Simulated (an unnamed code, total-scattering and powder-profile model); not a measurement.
# The PDF of Co₂P₂Ru

Space group I4/mmm (no. 139), a = 3.6052 Å, c = 9.1472 Å.

```
site  atom    x  y       z
  2a    Ru    0  0       0
  4d    Co  1/2  0     1/4
  4e     P    0  0  0.3834
```

A made-up structure: cell and coordinates come from a PBE relaxation of a made-up starting structure.

G(r) = 4πr[ρ(r) − ρ₀] is calculated in real space: each pair gives a Gaussian of variance (Ui + Uj)(1 − δ₂/r² + Qbroad²r²) and weight bi bj/⟨b⟩², damped by exp(−(Qdamp r)²/2) and cut at Qmax. Settings: neutron weights, Uiso Ru 0.0087, Co 0.0111, P 0.0161 Å², Qmax 40 Å⁻¹, Qdamp 0.01 Å⁻¹, Qbroad 0 Å⁻¹, δ₂ 2 Å², r up to 20.0 Å.

Predict G(r) up to 20 Å.

| maximum (Å) | G (Å⁻²) | heaviest pairs near it |
| --- | --- | --- |
| 2.17 | 1.4 | Co–P 2.177 Å, 4 per Co on average; P–P 2.133 Å, 1 per P on average |
| 2.80 | 5.2 | Ru–P 2.763 Å, 8 per Ru on average; Ru–Co 2.912 Å, 8 per Ru on average |
| 3.59 | 2.7 | P–P 3.529 to 3.605 Å, 8 per P on average; Ru–Ru 3.605 Å, 4 per Ru on average; Ru–P 3.507 Å, 2 per Ru on average |
| 4.19 | -0.7 | Co–P 4.211 Å, 8 per Co on average; P–P 4.189 Å, 4 per P on average |

Weights bi bj/⟨b⟩² an atom pair: Ru–Ru 2.49, Ru–Co 0.88, Ru–P 1.82, Co–Co 0.31, Co–P 0.64, P–P 1.33.

Further pairs under 3.3 Å, not among the heaviest above: Co–Co 2.549 Å, 4 per Co.

Maxima of clear prominence from the shortest distance on, r in Å (G in Å⁻²): 2.17 (1.4), 2.80 (5.2), 3.59 (2.7), 4.19 (-0.7), 4.63 (-0.9), 5.17 (4.9), 5.80 (2.5), 7.29 (4.4), 7.98 (2.3), 8.84 (1.4), 9.26 (1.9), 9.88 (2.0), 10.27 (1.3), 11.47 (3.9), 12.18 (2.0), 12.82 (1.1), 13.59 (4.0), 14.64 (4.4), 16.42 (2.4), 17.06 (2.1), 18.56 (4.8), 19.46 (-0.1).

```tsv
r (Å)	G (Å⁻²)
1.00	-1.06
1.20	-1.27
1.60	-1.69
1.80	-1.83
2.20	1.30
2.40	-1.34
2.60	0.97
3.00	0.62
3.20	-2.75
3.40	-0.39
3.80	-0.57
4.00	-1.83
4.40	-2.04
4.60	-0.95
4.80	-1.92
5.20	4.83
5.40	0.21
5.60	-0.17
6.00	-0.08
6.20	-1.13
6.60	-2.71
6.80	-1.52
7.00	-0.50
7.40	2.86
7.60	0.17
7.80	1.02
8.20	-1.62
8.40	-4.33
8.80	1.30
9.00	0.36
9.20	1.66
9.60	-1.92
9.80	1.36
10.00	1.01
10.40	0.89
10.60	0.11
11.00	-4.44
11.20	-1.32
11.40	3.44
11.80	0.46
12.00	-0.25
12.20	1.99
12.60	-2.58
12.80	1.04
13.20	-1.57
13.40	1.03
13.60	3.97
14.00	-3.02
14.20	-3.39
14.40	-0.10
14.80	3.26
15.00	0.10
15.40	-3.24
15.60	-0.37
15.80	0.25
16.20	1.14
16.40	2.34
16.60	0.39
17.00	1.86
17.20	1.08
17.60	-3.39
17.80	-3.58
18.00	-1.19
18.40	3.61
18.60	4.68
18.80	1.28
19.20	-1.61
19.40	-0.18
19.80	-2.12
20.00	-1.32
```

Partial contributions at the maxima (each with its share of the baseline):

```csv
r (Å),Ru-Ru,Ru-Co,Ru-P,Co-Co,Co-P,P-P
2.15,-0.2,-0.3,-0.7,-0.1,2.5,0.2
2.80,-0.3,1.7,5.1,-0.1,-0.6,-0.6
3.60,1.4,-0.5,-0.2,0.2,-0.2,1.9
4.20,-0.4,-0.6,-1.3,-0.2,1.6,0.3
4.65,-0.5,2.9,-1.3,-0.1,-1.0,-1.0
5.15,2.5,-0.8,0.6,0.4,0.6,1.5
5.80,-0.6,0.4,3.9,0.5,-0.8,-0.9
7.30,3.2,-0.7,-1.9,0.5,0.7,2.4
8.00,0.5,1.3,-0.1,-0.1,0.1,0.6
8.85,0.3,-0.6,0.9,-0.1,0.5,0.5
9.25,-0.7,1.7,1.8,0.5,-0.1,-1.3
9.90,0.1,0.4,2.7,-0.2,-0.7,-0.4
```

Cost of the run (unnamed code, cell relaxation, PBE, spin-polarised, Co2P2Ru, 5 atoms, k-mesh 10×10×10, cutoff 420 eV): 92 s of wall time on 4 threads of Arm Neoverse V1, shared host.

[Logs are printed without paths, hosts, clocks, repeated set-up lines and the standing remarks that a program may print on its own settings, such as how far it seeks lower states.]

[A formula made up here can match a known compound.]
